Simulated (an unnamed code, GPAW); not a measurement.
# STM contrast on Sc/Cu(100)

Wanted: filled- and empty-state images of Sc/Cu(100), with its work function.

Calculated with GPAW 26.7.0 and the unnamed code; unnamed-code plane waves; slab in vacuum with a dipole correction, relaxation; PAW set soft_1, in the first sound run; inputs show where later runs differ.

Most raw output is cut from this account.

## Step 1: The structure

The cell holds 18 atoms: 16 Cu and 2 Sc. Cell: a = 5.105 Å, b = 5.105 Å, c = 24.586 Å, α = 90.0°, β = 90.0°, γ = 90.0°. Vacuum lies along c.

## Step 2: Relaxation

Forces are removed first; all later runs use this geometry. The lowest 12 atoms are held at bulk positions and keep their forces.

input.yaml reads:

```yaml
crystal:
  lattice:
    - [5.1053109602, 0.0, 0.0]
    - [0.0, 5.1053109602, 0.0]
    - [0.0, 0.0, 24.586]
  atoms:
    - { symbol: Cu, position: [0.25, 0.25, 0.3253884324] }
    - { symbol: Cu, position: [0.0, 0.0, 0.3988041975] }
    - { symbol: Cu, position: [0.25, 0.25, 0.4722199626] }
    - { symbol: Cu, position: [0.0, 0.0, 0.5456357276] }
    - { symbol: Cu, position: [0.25, 0.75, 0.3253884324] }
    - { symbol: Cu, position: [0.0, 0.5, 0.3988041975] }
    - { symbol: Cu, position: [0.25, 0.75, 0.4722199626] }
    - { symbol: Cu, position: [0.0, 0.5, 0.5456357276] }
    - { symbol: Cu, position: [0.75, 0.25, 0.3253884324] }
    - { symbol: Cu, position: [0.5, 0.0, 0.3988041975] }
    - { symbol: Cu, position: [0.75, 0.25, 0.4722199626] }
    - { symbol: Cu, position: [0.5, 0.0, 0.5456357276] }
    - { symbol: Cu, position: [0.75, 0.75, 0.3253884324] }
    - { symbol: Cu, position: [0.5, 0.5, 0.3988041975] }
    - { symbol: Cu, position: [0.75, 0.75, 0.4722199626] }
    - { symbol: Cu, position: [0.5, 0.5, 0.5456357276] }
    - { symbol: Sc, position: [0.0, 0.0, 0.6746115676] }
    - { symbol: Sc, position: [0.5, 0.5, 0.6746115676] }
kpoints:
  mp_grid: { grid: [6, 6, 1] }
hamiltonian:
  xc: pbe
  pseudopotentials: { kind: paw, paw: { folder: soft_1 } }
scf:
  occupations: { method: fermi_dirac, width: 0.1 }
efield:
  axis: 3
  dipole_correction: true
  ramp_width: 0.05
relax:
  f_tol: 0.02
  max_steps: 60
  constraints: [{ sites: [0, 1, 2, 4, 5, 6, 8, 9, 10, 12, 13, 14] }]
output:
  write_potential: true
  write_density: true
  volumetric_format: npy
```

Launch:

```bash
$ dft run input.yaml --threads 4 --pin off --max-ram 8192MiB --backend cpu --events-out ev --progress --plain --runs-dir out
```

Run time: 2.7 min. Hardware: 4 threads of Intel Xeon 6975P-C (Granite Rapids), shared host; peak memory 3.1 GiB; 10 min of CPU time.

Step by step:

```
step  energy less that of the first step (eV)  largest force component (eV/Å)
   1                                   0.0000                          1.0477
   2                                  -0.4648                          1.0991
   3                                  -0.9558                          0.9922
   4                                  -1.3495                          0.6388
   5                                  -1.6530                          0.4202
   6                                  -1.8883                          0.2094
   7                                  -1.9353                          0.1883
   8                                  -1.9441                          0.0203
   9                                  -1.9442                          0.0065
```

The run keeps the 16 symmetry operations that it works with, so distortions that break them were not tested.

The atoms that moved most (Å):

```csv
atom,dx,dy,dz,length
Sc18,0.000,0.000,-0.945,0.945
Sc17,0.000,0.000,-0.945,0.945
Cu8,0.000,0.000,0.715,0.715
Cu12,0.000,0.000,0.715,0.715
Cu16,0.000,0.000,-0.170,0.170
Cu4,0.000,0.000,-0.170,0.170
```

This step gave:

| Property | Result |
| --- | --- |
| free energy | -110269.2277 eV |
| smearing term TS | 0.3089 eV |
| symmetry operations | 16 |
| upper work function | 3.201 eV |
| lower work function | 4.507 eV |
| dipole along the normal | 0.1881 e·Å |
| dipole field | 0.05313 V/Å |
| vacuum level above | 6.439 eV |
| vacuum level below | 7.745 eV |

The electrostatic potential energy of an electron (with the applied field's), less the Fermi level, planar mean by z:

z (Å), electrostatic potential energy of an electron (with the applied field's), less the Fermi level, planar mean (eV) and a bar from the least value:
```
      0.0        3.9 #############################
      0.5        4.4 ##############################
      1.0        4.5 ##############################
      1.5        4.5 ##############################
      2.0        4.5 ##############################
      2.5        4.5 ##############################
      3.0        4.5 ##############################
      3.5        4.5 ##############################
      4.0        4.5 ##############################
      4.5        4.5 ##############################
      5.0        4.5 ##############################
      5.5        4.4 ##############################
      6.0        4.3 ##############################
      6.5        3.7 #############################
      7.0        1.6 ##########################
      7.5       -8.2 ############
      8.0      -16.5 
      8.5       -8.5 ###########
      9.0       -2.6 ####################
      9.5      -13.4 ####
     10.0      -15.4 ##
     10.5       -4.3 #################
     11.0       -6.1 ###############
     11.5      -16.3 
     12.0      -11.5 #######
     12.5       -2.4 ####################
     13.0       -6.3 ###############
     13.5       -9.5 ##########
     14.0       -9.1 ###########
     14.5       -5.9 ###############
     15.0       -4.3 #################
     15.5       -8.1 ############
     16.0       -6.6 ##############
     16.5       -1.4 ######################
     17.0        1.3 #########################
     17.5        2.4 ###########################
     18.0        2.9 ############################
     18.5        3.1 ############################
     19.0        3.2 ############################
     19.5        3.2 ############################
     20.0        3.2 ############################
     20.5        3.2 ############################
     21.0        3.2 ############################
     21.5        3.2 ############################
     22.0        3.2 ############################
     22.5        3.2 ############################
     23.0        3.2 ############################
     23.5        3.2 ############################
     24.0        3.3 ############################
```

The valence density, planar mean oscillates, so the rows of the table below give means over windows of 1.64 Å about each position, cut where the curve ends. Its maxima inside the range that stand out by 2 % of the span (Å: e/Å³): 8.1: 4.12, 9.8: 4.22, 11.6: 4.25, 13.2: 2.22, 14.1: 2.18, 15.6: 0.767. Its minima: 8.9: 0.307, 10.7: 0.313, 12.4: 0.302, 13.7: 1.02, 14.9: 0.278.

The valence density, planar mean by z; means over each step:

| z (Å) | valence density, planar mean (e/Å³) |
| --- | --- |
| 4.10 | 1.2e-4 |
| 5.74 | 0.00775 |
| 7.38 | 1.33 |
| 9.02 | 1.41 |
| 10.66 | 1.38 |
| 12.30 | 1.50 |
| 13.94 | 1.47 |
| 15.58 | 0.490 |
| 17.22 | 0.0321 |
| 18.86 | 0.00175 |
| 20.50 | 8.1e-5 |

The relaxation lowered the energy of the cell by 1.94 eV.

(Continued in part 2 of 3.)

[Logs are printed without paths, hosts, clocks, repeated set-up lines and the standing remarks that a program may print on its own settings, such as how far it seeks lower states.]

[Hosts, paths, dates, database ids (printed as entryN), source tags and the programs' standing remarks are cut or masked in the printed files.]
